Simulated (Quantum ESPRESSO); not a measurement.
Entries from a set of simulations; values are calculated unless marked as measured.

## Au(100): thickness series by an ASE script

The cell holds 8 atoms: 8 Au. Its edges and angles: a = 2.885 Å, b = 2.885 Å, c = 29.280 Å, α = 90.0°, β = 90.0°, γ = 90.0°. It derives from Au. Vacuum lies along c.

```yaml
method: plane-wave DFT, PBE, GBRV ultrasoft pseudopotentials (and 1 further level or step)
program: Quantum ESPRESSO 7.5
settings_of_one_run: cutoff 40 Ry, smearing, Marzari-Vanderbilt smearing, smearing width 0.02 Ry, SCF threshold 1.00e-7, metal on, maxstep 100, builder fcc100, a 4.08, (3, 4, 5, 6, 7, 8) layers, vacuum 7.5, k 10, k2 10, gbrv-pbe-1.5 potentials, 10×10×1 k-mesh, assume isolated esm, esm bc bc1
cost: 2 runs, 35 min in all on 4 MPI ranks of Arm Neoverse N1, shared host (the runs of this entry)
notes: The slabs are cut from the bulk at the tabulated lattice constant and not relaxed; the surface energy comes from a straight line through the energies of all but the thinnest slab. Spin-orbit coupling is left out; depending on the atoms that carry the levels of interest, it can split and shift them by tenths of an eV to an eV or more.
work_function_of_the_thickest_slab_pbe_gbrv_ultrasoft: 5.05 eV
unrelaxed_surface_energy_pbe_gbrv_ultrasoft: 0.80 J/m²
work_function_of_the_thickest_slab_pbesol_gbrv_ultrasoft: 5.19 eV
unrelaxed_surface_energy_pbesol_gbrv_ultrasoft: 1.21 J/m²
```

The thickest slab gives a work function of 5.05 eV and the series an unrelaxed surface energy of 0.80 J/m² (PBE, GBRV ultrasoft). The work function swings by 0.11 eV over 3 to 8 layers and by 0.04 eV over the last step; confined states crossing the Fermi level and the finite mesh both contribute.

[Logs are printed without paths, hosts, clocks, repeated set-up lines and the standing remarks that a program may print on its own settings, such as how far it seeks lower states.]

[Hosts, paths, dates, database ids (printed as entryN), source tags and the programs' standing remarks are cut or masked in the printed files.]

[Maps of the electrostatic potential energy from the unnamed code leave out the sawtooth potential of an applied field or a dipole correction, so their vacuum need not be flat; planar profiles and work functions include it.]
